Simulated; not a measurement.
# 1T-CaF2 monolayer in a perpendicular field

What dipole does a perpendicular field induce in the 1T-CaF2 monolayer, and does the gap follow? A positive field points along +c.

Calculated with an electronic-structure code; plane-wave DFT, LDA, built-in PAW, in the first sound run; inputs show where later runs differ.

This is a report of a sequence of runs, with most program output left out.

## 1. The starting structure

The cell holds 3 atoms: 2 F and 1 Ca. Cell: a = 3.580 Å, b = 3.580 Å, c = 34.638 Å, α = 90.0°, β = 90.0°, γ = 120.0°. Vacuum lies along c.

## 2. Relaxation

The starting cell is a guess, so the in-plane lattice and the atoms are relaxed first, with the slab cut off from its images along the normal.

Contents of input.yaml:

```yaml
crystal:
  lattice:
    - [3.58, 0.0, 0.0]
    - [-1.79, 3.1003709455, 0.0]
    - [0.0, 0.0, 34.6379452315]
  atoms:
    - { symbol: F, position: [0.6666666667, 0.3333333333, 0.4734691937] }
    - { symbol: Ca, position: [0.0, 0.0, 0.5] }
    - { symbol: F, position: [0.3333333333, 0.6666666667, 0.5265308063] }
  periodic: [true, true, false]
kpoints:
  mp_grid: { grid: [12, 12, 1] }
hamiltonian:
  xc: lda
scf:
  occupations: { method: fermi_dirac, width: 0.05 }
  convergence: { dr2_threshold: 1.0e-09 }
relax:
  f_tol: 0.004
  max_steps: 90
  cell: {}
output:
  write_potential: true
  write_density: true
  volumetric_format: npy
```

The run is started by

```sh
> dft run input.yaml --threads 2 --pin off --max-ram 3072MiB --backend cpu --events-out ev --progress --plain --runs-dir out
```

It took 26 s on 2 threads of Arm Neoverse V1, shared host; peak memory 0.5 GiB; 46 s of CPU time.

Relaxation path:

| step | energy less that of the first step (eV) | largest force component (eV/Å) | volume (Å³) |
| --- | --- | --- | --- |
| 1 | 0.0000 | 0.1916 | 384.46 |
| 2 | -0.0218 | 0.0200 | 377.80 |
| 3 | -0.0302 | 0.0168 | 370.89 |
| 4 | -0.0304 | 0.0014 | 370.57 |
| 5* | -0.0245 | 0.0016 | 370.57 |
| 6 | -0.0253 | 0.0006 | 369.40 |
| 7* | -0.0247 | 0.0005 | 369.40 |

Relaxation steps marked * repeat the geometry before them on a plane-wave basis chosen anew for their cell, so energy and pressure can jump there.

Forces are held to the 12 operations that the run works with; a distortion that breaks them can't arise in this run.

| cell as run | before | after | change |
| --- | --- | --- | --- |
| a (Å) | 3.580 | 3.509 | -2.0 % |
| b (Å) | 3.580 | 3.509 | -2.0 % |

The relaxed structure:

```xyz
3
Lattice="3.5092 0.0000 0.0000 -1.7546 3.0390 0.0000 0.0000 0.0000 34.6379" Properties=species:S:1:pos:R:3
F     1.7546    1.0130   16.3934
Ca    0.0000    0.0000   17.3190
F     0.0000    2.0260   18.2445
```

Numbers from this step:

| Quantity | Value |
| --- | --- |
| gap on the k-mesh | 7.333 eV |

The lattice constant a goes from 3.580 to 3.509 Å.

## 3. Single point, field 0

A sawtooth potential applies the field, turning back in the middle of the vacuum. With the dipole correction the typed value is the field outside the slab. The induced dipole is small, so the SCF threshold is tight.

The cell differs from the one that the last finished run ended in (c 34.638 → 19.851 Å).

Contents of input.yaml:

```yaml
crystal:
  lattice:
    - [3.5091688794, 0.0, 0.0]
    - [-1.7545844397, 3.0390293957, 0.0]
    - [0.0, 0.0, 19.8511204625]
  atoms:
    - { symbol: F, position: [0.6666666667, 0.3333333333, 0.4533749124] }
    - { symbol: Ca, position: [0.0, 0.0, 0.5] }
    - { symbol: F, position: [0.3333333333, 0.6666666667, 0.5466250876] }
kpoints:
  mp_grid: { grid: [18, 18, 1] }
  band_path:
    path: [[0, 0, 0], [0.5, 0, 0], [0.33333333, 0.33333333, 0], [0, 0, 0]]
    npoints: 16
hamiltonian:
  xc: lda
scf:
  occupations: { method: fermi_dirac, width: 0.05 }
  convergence: { dr2_threshold: 1.0e-10 }
efield:
  axis: 3
  dipole_correction: true
  ramp_position: 0.97
  ramp_width: 0.06
  amplitude: 0
output:
  dos: { projected: true, e_range: [-6, 5] }
  bader: true
  write_potential: true
  write_density: true
  volumetric_format: npy
  elf: true
```

Run time: 19 s. Hardware: 2 threads; peak memory 0.48 GiB; 37 s of CPU time.

This step gave:

```
gap on the k-mesh                  : 7.332 eV
dipole along the normal            : -1.82e-6 e·Å
gap along the path                 : 7.329 eV
smallest direct gap along the path : 7.476 eV
ionisation energy, upper face      : 9.189 eV
electron affinity, upper face      : 1.860 eV
gap, the smaller of path and mesh  : 7.329 eV
```

Running mean over a fixed 2.8 Å (it still follows the layers) of the planar mean; the ramp of the sawtooth is left out. Electron's electrostatic potential energy less the Fermi level against z:

| z (Å) | electron's electrostatic potential energy less the Fermi level (eV) |
| --- | --- |
| 3.0 | 5.43 |
| 3.5 | 5.43 |
| 4.0 | 5.43 |
| 4.5 | 5.43 |
| 5.0 | 5.43 |
| 5.5 | 5.43 |
| 6.0 | 5.43 |
| 6.5 | 5.40 |
| 7.0 | 5.24 |
| 7.5 | 4.21 |
| 8.0 | 2.23 |
| 8.5 | -0.275 |
| 9.0 | -2.81 |
| 9.5 | -4.81 |
| 10.0 | -5.59 |
| 10.5 | -4.30 |
| 11.0 | -2.10 |
| 11.5 | 0.515 |
| 12.0 | 2.89 |
| 12.5 | 4.65 |
| 13.0 | 5.33 |
| 13.5 | 5.42 |
| 14.0 | 5.43 |
| 14.5 | 5.43 |
| 15.0 | 5.43 |
| 15.5 | 5.43 |
| 16.0 | 5.43 |
| 16.5 | 5.43 |

The density of states has structure finer than the step of the table below, so its rows give means over 0.25 eV, whole bins alone (the curve runs from -6 to 5 eV). Peaks (eV: height): -5.200: 14.5, -5.040: 19.1, -4.920: 18.4, -4.180: 17.9, -4.070: 14.2, -3.990: 8.09, -3.770: 15.6.

Table of density of states by energy, zero at the Fermi level of the run, which the smearing sets inside the gap; means over each step:

| energy (eV) | density of states (states/eV a cell) |
| --- | --- |
| -5.75 | 0 |
| -5.50 | 1.94 |
| -5.25 | 7.17 |
| -5.00 | 9.08 |
| -4.75 | 6.36 |
| -4.50 | 1.49 |
| -4.25 | 9.08 |
| -4.00 | 8.49 |
| -3.75 | 5.54 |
| -3.50 | 0 |
| -3.25 | 0 |
| -3.00 | 0 |
| -2.75 | 0 |
| -2.50 | 0 |
| -2.25 | 0 |
| -2.00 | 0 |
| -1.75 | 0 |
| -1.50 | 0 |
| -1.25 | 0 |
| -1.00 | 0 |
| -0.75 | 0 |
| -0.50 | 0 |
| -0.25 | 0 |
| 0.00 | 0 |
| 0.25 | 0 |
| 0.50 | 0 |
| 0.75 | 0 |
| 1.00 | 0 |
| 1.25 | 0 |
| 1.50 | 0 |
| 1.75 | 0 |
| 2.00 | 0 |
| 2.25 | 0 |
| 2.50 | 0 |
| 2.75 | 0 |
| 3.00 | 0 |
| 3.25 | 0 |
| 3.50 | 0.0454 |
| 3.75 | 0.359 |
| 4.00 | 0.404 |
| 4.25 | 0.454 |
| 4.50 | 0.521 |
| 4.75 | 1.01 |

Projected DOS per atom over height of the atomic layer and energy from the Fermi level. Layers: F Ca F from below.

Ten even steps from '_' (0.00 states/eV) to '@' (3.67 states/eV), each cell a mean:
```
______
______
______
______
______
______
______
______
______
______
______
______
______
______
______
______
______
**__**
@@__@@
##__##
##__##
______
```
Columns: height of the atomic layer (Å) from 9 to 10.9; rows upwards: energy from the Fermi level (eV) from -5.96 to 4.93.

Electronic bands along the path, in eV, zero at the Fermi level of the run, which the smearing sets inside the gap:

| point | band 9 | band 10 | band 11 | band 12 | band 13 | band 14 | band 15 | band 16 |
| --- | --- | --- | --- | --- | --- | --- | --- | --- |
| Γ | -5.07 | -4.00 | -3.90 | -3.90 | 3.57 | 4.74 | 5.44 | 5.92 |
| halfway | -4.99 | -4.22 | -4.09 | -3.80 | 4.63 | 5.15 | 5.81 | 6.39 |
| M | -4.61 | -4.37 | -4.04 | -3.90 | 5.08 | 5.49 | 6.92 | 7.16 |
| halfway | -4.61 | -4.35 | -4.02 | -3.93 | 5.29 | 5.49 | 6.35 | 7.33 |
| K | -4.92 | -4.07 | -4.07 | -4.04 | 5.49 | 5.75 | 5.75 | 7.61 |
| halfway | -4.95 | -4.23 | -4.17 | -3.76 | 4.87 | 5.22 | 6.05 | 6.25 |
| Γ | -5.07 | -4.00 | -3.90 | -3.90 | 3.57 | 4.74 | 5.44 | 5.92 |

ELF in the ca plane at fractional y = 0.000, with atoms of Ca within 0.2 Å of it. It is the smooth field of the valence electrons, not physical close to the nuclei.

Ten even steps from '0' (0.00) to '9' (0.85), each cell a mean:
```
00000000000000000000179999600000000000000000
00000000000000000000027996100000000000000000
00000000000000000011110110121000000000000000
00000000000000000024542002553100000000000000
00000000000000000024553003554200000000000000
00000000000000000013321001332100000000000000
00000000000000000000003552000000000000000000
00000000000000000000049998400000000000000000
00000000000000000000189999710000000000000000
```
Columns run along c (16.0 Å, from fractional 0.07 to 0.88 of the cell), rows up along a (3.5 Å). Atoms in or near the plane, at fractional coordinates: Ca at (0.50, 0.00).

Electrostatic potential energy in the ca plane at fractional y = 0.000, with atoms of Ca within 0.2 Å of it. With pseudopotentials it is smooth inside the atoms' cores, unlike the true potential.

Values in eV, 5 rows by 16 columns, each cell a mean:
```
  2   2   2   2   2   2   1  -6 -30 -17   0   2   2   2   2   2
  2   2   2   2   2   2   2  -1  -7  -3   2   2   2   2   2   2
  2   2   2   2   2   2   2   1  -1   0   2   2   2   2   2   2
  2   2   2   2   2   2   2  -2 -13  -6   1   2   2   2   2   2
  2   2   2   2   2   2   1  -8 -32 -20   0   2   2   2   2   2
```
Columns run along c (16.0 Å, from fractional 0.07 to 0.88 of the cell; values clipped at the 3rd and 97th percentile), rows up along a (3.5 Å). Atoms in or near the plane, at fractional coordinates: Ca at (0.50, 0.00).

Valence density in the ca plane at fractional y = 0.000, with atoms of Ca within 0.2 Å of it. It is the smooth field of the valence electrons, not physical close to the nuclei.

Values in e/Å³, 5 rows by 16 columns, each cell a mean:
```
0.0 0.0 0.0 0.0 0.0 0.0 0.0 0.2 3.2 1.0 0.0 0.0 0.0 0.0 0.0 0.0
0.0 0.0 0.0 0.0 0.0 0.0 0.0 0.1 0.3 0.2 0.0 0.0 0.0 0.0 0.0 0.0
0.0 0.0 0.0 0.0 0.0 0.0 0.0 0.2 0.1 0.2 0.1 0.0 0.0 0.0 0.0 0.0
0.0 0.0 0.0 0.0 0.0 0.0 0.0 0.1 0.6 0.2 0.0 0.0 0.0 0.0 0.0 0.0
0.0 0.0 0.0 0.0 0.0 0.0 0.0 0.2 4.4 1.4 0.0 0.0 0.0 0.0 0.0 0.0
```
Columns run along c (16.0 Å, from fractional 0.07 to 0.88 of the cell), rows up along a (3.5 Å). Atoms in or near the plane, at fractional coordinates: Ca at (0.50, 0.00).

The gap is 7.33 eV, with the valence edge 9.19 eV and the conduction edge 1.86 eV under the upper vacuum level.

## 4. Single point, field 0.05 V/Å

Edit input.yaml of step 3 so:

```diff
@@ -24,6 +24,4 @@
   ramp_width: 0.06
-  amplitude: 0
+  amplitude: 0.05
 output:
-  dos: { projected: true, e_range: [-6, 5] }
-  bader: true
   write_potential: true
@@ -31,2 +29 @@
   volumetric_format: npy
-  elf: true
```

Elapsed: 12 s, on 2 threads; peak memory 0.44 GiB; 24 s of CPU time.

The dipole is 0.00618 e·Å, and the gap 7.324 eV.

## 5. Atoms held, field -0.05 V/Å

Edit input.yaml of step 4 so:

```diff
@@ -24,3 +24,3 @@
   ramp_width: 0.06
-  amplitude: 0.05
+  amplitude: -0.05
 output:
```

The job ended after 12 s (2 threads; peak memory 0.44 GiB; 24 s of CPU time).

The dipole is -0.00618 e·Å, and the gap 7.324 eV.

## 6. Atoms held, field 0.1 V/Å

Edit input.yaml of step 5 so:

```diff
@@ -24,3 +24,3 @@
   ramp_width: 0.06
-  amplitude: -0.05
+  amplitude: 0.1
 output:
```

Elapsed: 12 s, on 2 threads; peak memory 0.44 GiB.

The dipole is 0.0124 e·Å, and the gap 7.311 eV.

## 7. Single point, field 0.2 V/Å

Edit input.yaml of step 6 so:

```diff
@@ -24,3 +24,3 @@
   ramp_width: 0.06
-  amplitude: 0.1
+  amplitude: 0.2
 output:
```

The job ended after 12 s (2 threads; peak memory 0.44 GiB).

The dipole is 0.0247 e·Å, and the gap 7.255 eV.

## 8. Single point, field 0.3 V/Å

Edit input.yaml of step 7 so:

```diff
@@ -24,4 +24,6 @@
   ramp_width: 0.06
-  amplitude: 0.2
+  amplitude: 0.3
 output:
+  dos: { projected: true, e_range: [-6, 5] }
+  bader: true
   write_potential: true
@@ -29 +31,2 @@
   volumetric_format: npy
+  elf: true
```

It took 21 s on 2 threads; peak memory 0.45 GiB.

The dipole is 0.0371 e·Å, and the gap 7.154 eV.

## 9. Response, atoms held

This step: plane-wave DFT, LDA, built-in PAW; response to a field along the normal, atoms held.

The dipoles give the slope, and the difference of two potentials shows where the field is screened.

This step gave:

- equivalent conductor thickness p/(ε₀AE): 2.098 Å
- distance between the outer atoms: 1.851 Å

Dipole of the cell against applied field:

| applied field (V/Å) | dipole of the cell (e·Å) |
| --- | --- |
| -0.050 | -0.00618 |
| 0.000 | -1.8e-6 |
| 0.050 | 0.00618 |
| 0.100 | 0.0124 |
| 0.200 | 0.0247 |
| 0.300 | 0.0371 |

Local field over the applied field, running mean. From the potentials at -0.05 and 0.05 V/Å; running mean over 2.5 Å. Table of local field over applied field by z:

z (Å), local field over applied field and a bar from the least value:
```
     4.12      1.000 ##############################
     4.56      1.000 ##############################
     4.85      1.000 ##############################
     5.29      0.999 ##############################
     5.73      0.998 ##############################
     6.18      0.992 ##############################
     6.47      0.984 #############################
     6.91      0.954 ############################
     7.35      0.892 #########################
     7.79      0.805 ####################
     8.09      0.736 #################
     8.53      0.624 ###########
     8.97      0.519 ######
     9.26      0.459 ###
     9.70      0.409 
    10.15      0.409 
    10.59      0.459 ###
    10.88      0.519 ######
    11.32      0.624 ###########
    11.76      0.736 #################
    12.06      0.805 ####################
    12.50      0.892 #########################
    12.94      0.954 ############################
    13.38      0.984 #############################
    13.68      0.992 ##############################
    14.12      0.998 ##############################
    14.56      0.999 ##############################
    15.00      1.000 ##############################
    15.29      1.000 ##############################
    15.73      1.000 ##############################
```

Electrons, planar mean, per unit field. Induced electron density against z:

| z (Å) | induced electron density (e/Å³ per V/Å) |
| --- | --- |
| 4.12 | 6.3e-8 |
| 4.56 | 2.7e-7 |
| 4.85 | 5.9e-7 |
| 5.29 | 2.2e-6 |
| 5.73 | 7.8e-6 |
| 6.18 | 2.7e-5 |
| 6.47 | 6.0e-5 |
| 6.91 | 1.9e-4 |
| 7.35 | 5.7e-4 |
| 7.79 | 0.00143 |
| 8.09 | 0.00227 |
| 8.53 | 0.00238 |
| 8.97 | 0.00117 |
| 9.26 | 0.00157 |
| 9.70 | -5.9e-5 |
| 10.15 | 5.9e-5 |
| 10.59 | -0.00157 |
| 10.88 | -0.00117 |
| 11.32 | -0.00238 |
| 11.76 | -0.00227 |
| 12.06 | -0.00143 |
| 12.50 | -5.7e-4 |
| 12.94 | -1.9e-4 |
| 13.38 | -6.0e-5 |
| 13.68 | -2.7e-5 |
| 14.12 | -7.8e-6 |
| 14.56 | -2.2e-6 |
| 15.00 | -5.9e-7 |
| 15.29 | -2.7e-7 |
| 15.73 | -6.3e-8 |

The smaller of the gaps on the path and on the k-mesh, counted as 0 under 0.03 eV; in a wide-gap layer a fall can come from a state in the tilted vacuum. Gap against applied field:

| applied field (V/Å) | gap (eV) |
| --- | --- |
| -0.050 | 7.32 |
| 0.000 | 7.33 |
| 0.050 | 7.32 |
| 0.100 | 7.31 |
| 0.200 | 7.26 |
| 0.300 | 7.15 |

By hand: between -0.05 and 0.05 V/Å the dipole changes by 0.01237 e·Å, a slope of 0.1237 e·Å²/V. A perfect conductor of thickness t has p = ε₀AEt, so t = 180.95 × 0.1237 / 10.664 = 2.10 Å (e/ε₀ = 180.95 V·Å, A in Å²).

The induced dipole is that of a conductor 2.10 Å thick.

## 10. Relaxing in the field, field 0.1 V/Å

This step: plane-wave DFT, LDA, built-in PAW.

Now the atoms may follow the field. A weak field makes forces of meV/Å to tens of meV/Å, so the force tolerance is set well below the usual one.

input.yaml, the sections that differ from step 8:

```yaml
kpoints:
  mp_grid: { grid: [12, 12, 1] }
efield:
  axis: 3
  dipole_correction: true
  ramp_position: 0.97
  ramp_width: 0.06
  amplitude: 0.1
relax:
  f_tol: 0.001
  max_steps: 60
output:
  write_potential: true
  write_density: true
  volumetric_format: npy
# crystal, hamiltonian, scf: as in step 8
```

The job ended after 7.9 s (2 threads; peak memory 0.36 GiB; 16 s of CPU time).

Relaxation path:

| step | energy less that of the first step (eV) | largest force component (eV/Å) |
| --- | --- | --- |
| 1 | 0.0000 | 0.0914 |
| 2 | -0.0004 | 0.0015 |
| 3 | -0.0004 | 0.0000 |

Forces are held to the 6 operations that the run works with; a distortion that breaks them can't arise in this run.

The relaxed structure:

```xyz
3
Lattice="3.5092 0.0000 0.0000 -1.7546 3.0390 0.0000 0.0000 0.0000 19.8511" Properties=species:S:1:pos:R:3
F     1.7546    1.0130    8.9978
Ca    0.0000    0.0000    9.9308
F     0.0000    2.0260   10.8481
```

This step gave:

| Item | Value |
| --- | --- |
| gap on the k-mesh | 7.325 eV |
| dipole along the normal | 0.01949 e·Å |

The relaxation took 3 steps and lowered the energy by 3.6e-4 eV; the largest force on the free atoms ends at 6.0e-6 eV/Å.

The dipole is 0.0195 e·Å, and the gap on the mesh 7.325 eV.

## 11. Relaxing in the field, field -0.1 V/Å

The opposite sign, again from the field-free geometry; the difference of the two cancels what relaxes without a field.

Edit input.yaml of step 10 so:

```diff
@@ -21,3 +21,3 @@
   ramp_width: 0.06
-  amplitude: 0.1
+  amplitude: -0.1
 relax:
```

The job ended after 7.8 s (2 threads; peak memory 0.36 GiB).

Relaxation path:

| step | energy less that of the first step (eV) | largest force component (eV/Å) |
| --- | --- | --- |
| 1 | 0.0000 | 0.0914 |
| 2 | -0.0004 | 0.0015 |
| 3 | -0.0004 | 0.0000 |

The run keeps the 6 symmetry operations that it works with, so distortions that break them were not tested.

Final coordinates:

```xyz
3
Lattice="3.5092 0.0000 0.0000 -1.7546 3.0390 0.0000 0.0000 0.0000 19.8511" Properties=species:S:1:pos:R:3
F     1.7546    1.0130    9.0030
Ca    0.0000    0.0000    9.9204
F     0.0000    2.0260   10.8533
```

This step gave:

* dipole along the normal: -0.01949 e·Å

The relaxation took 3 steps and lowered the energy by 3.6e-4 eV; the largest force on the free atoms ends at 6.0e-6 eV/Å.

The dipole is -0.0195 e·Å, and the gap on the mesh 7.325 eV.

## 12. Response, atoms relaxed

This step: plane-wave DFT, LDA, built-in PAW; response to a field along the normal, atoms relaxed.

The same analysis on the two relaxed runs holds the ionic part too; their mesh is coarser, so small differences from the held value can come from that.

This step gave:

- equivalent conductor thickness p/(ε₀AE): 3.306 Å
- distance between the outer atoms: 1.850 Å

Dipole of the cell against applied field:

| applied field (V/Å) | dipole of the cell (e·Å) |
| --- | --- |
| -0.1000 | -0.0195 |
| 0.1000 | 0.0195 |

Local field over the applied field, running mean. From the potentials at -0.1 and 0.1 V/Å; running mean over 2.5 Å. Table of local field over applied field by z:

| z (Å) | local field over applied field |
| --- | --- |
| 4.12 | 1.000 |
| 4.56 | 1.000 |
| 4.85 | 1.000 |
| 5.29 | 0.999 |
| 5.73 | 0.998 |
| 6.18 | 0.992 |
| 6.47 | 0.982 |
| 6.91 | 0.936 |
| 7.35 | 0.794 |
| 7.79 | 0.898 |
| 8.09 | 0.980 |
| 8.53 | 0.568 |
| 8.97 | -0.0907 |
| 9.26 | -0.260 |
| 9.70 | 0.0233 |
| 10.15 | 0.0233 |
| 10.59 | -0.260 |
| 10.88 | -0.0907 |
| 11.32 | 0.568 |
| 11.76 | 0.980 |
| 12.06 | 0.898 |
| 12.50 | 0.794 |
| 12.94 | 0.936 |
| 13.38 | 0.982 |
| 13.68 | 0.992 |
| 14.12 | 0.998 |
| 14.56 | 0.999 |
| 15.00 | 1.000 |
| 15.29 | 1.000 |
| 15.73 | 1.000 |

Electrons, planar mean, per unit field. The induced electron density by z:

| z (Å) | induced electron density (e/Å³ per V/Å) |
| --- | --- |
| 4.12 | 1.8e-7 |
| 4.41 | 3.0e-7 |
| 4.71 | 5.1e-7 |
| 5.00 | 1.1e-6 |
| 5.44 | 2.8e-6 |
| 5.73 | 7.0e-6 |
| 6.03 | 1.7e-5 |
| 6.32 | 3.9e-5 |
| 6.62 | 8.9e-5 |
| 6.91 | 2.0e-4 |
| 7.21 | 4.5e-4 |
| 7.50 | 0.00102 |
| 7.94 | 0.00382 |
| 8.23 | 0.0105 |
| 8.53 | 0.0304 |
| 8.82 | 0.0268 |
| 9.12 | -0.0483 |
| 9.41 | -0.0926 |
| 9.70 | -0.0527 |
| 10.15 | 0.0527 |
| 10.44 | 0.0926 |
| 10.73 | 0.0483 |
| 11.03 | -0.0268 |
| 11.32 | -0.0304 |
| 11.62 | -0.0105 |
| 11.91 | -0.00382 |
| 12.35 | -0.00102 |
| 12.65 | -4.5e-4 |
| 12.94 | -2.0e-4 |
| 13.23 | -8.9e-5 |
| 13.53 | -3.9e-5 |
| 13.82 | -1.7e-5 |
| 14.12 | -7.0e-6 |
| 14.41 | -2.8e-6 |
| 14.85 | -1.1e-6 |
| 15.15 | -5.1e-7 |
| 15.44 | -3.0e-7 |
| 15.73 | -1.8e-7 |

The induced dipole is that of a conductor 3.31 Å thick.

(Continued in part 2 of 2.)

[Logs are printed without paths, hosts, clocks, repeated set-up lines and the standing remarks that a program may print on its own settings, such as how far it seeks lower states.]

[Hosts, paths, dates, database ids (printed as entryN), source tags and the programs' standing remarks are cut or masked in the printed files.]

[Maps of the electrostatic potential energy from the program leave out the sawtooth potential of an applied field or a dipole correction, so their vacuum need not be flat; planar profiles and work functions include it.]
